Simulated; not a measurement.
```xyz
10
Lattice="4.455 0.000 0.000 0.000 3.150 0.000 0.000 0.000 25.719" Properties=species:S:1:pos:R:3 subject="Simulated STM of Fe monolayer on Mo(110), started ferromagnetic" method="plane-wave DFT, PBE, built-in PAW; Tersoff-Hamann images (and 1 further level or step)" program="unnamed code" settings_of_one_run="cutoff 420 eV, 14×20×1 k-mesh, Fermi-Dirac occupations, smearing width 0.05 eV, collinear spin, surface Fe monolayer on Mo(110), started ferromagnetic, biases (-0.1, -0.5, -1, 0.1, 0.5, 1) V, heights (3.5) Å, PAW set soft 2, starting moments 0 0 0 0 0 0 0 0 3 3 μB" cost="4 runs, 6.7 min in all on 4 threads of Intel Xeon Platinum 8488C (Sapphire Rapids), shared host (the runs of this entry)" notes="The run is spin-polarised, with a total moment of 4.71 μB a cell (absolute 5.79). The program’s warnings: published levels not confirmed and xc potential rough in thin density. Windows of 0.1 eV or less hold few states of the mesh, so their images are sensitive to sampling. The in-plane cell was held at the value typed in, not relaxed. Spin-orbit coupling is left out, which matters for the bands of elements this heavy." work_function="4.23 eV" filled_states_sample_bias_minus_0p1_v_setpoint_the_mean_density_at_3p5_a="corrugation 0.013 Å, highest 1.2 Å off the nearest upper atom (Fe)" filled_states_sample_bias_minus_0p5_v_setpoint_the_mean_density_at_3p5_a="corrugation 0.018 Å, highest over Mo" filled_states_sample_bias_minus_1_v_setpoint_the_mean_density_at_3p5_a="corrugation 0.035 Å, highest over Mo" empty_states_sample_bias_plus_0p1_v_setpoint_the_mean_density_at_3p5_a="corrugation 0.023 Å, highest 1.0 Å off the nearest upper atom (Fe)" empty_states_sample_bias_plus_0p5_v_setpoint_the_mean_density_at_3p5_a="corrugation 0.014 Å, highest 0.7 Å off the nearest upper atom (Fe)" empty_states_sample_bias_plus_1_v_setpoint_the_mean_density_at_3p5_a="corrugation 0.019 Å, highest over Fe"
Mo    0.000    0.000    8.500
Mo    2.227    1.575    8.500
Mo    0.000    1.575   10.727
Mo    2.227    0.000   10.727
Mo    0.000    0.000   12.968
Mo    2.227    1.575   12.968
Mo    0.000    1.575   15.214
Mo    2.227    0.000   15.214
Fe    0.000    0.000   17.158
Fe    2.227    1.575   17.158
```

[Logs are printed without paths, hosts, clocks, repeated set-up lines and the standing remarks that a program may print on its own settings, such as how far it seeks lower states.]

[Hosts, paths, dates, database ids (printed as entryN), source tags and the programs' standing remarks are cut or masked in the printed files.]
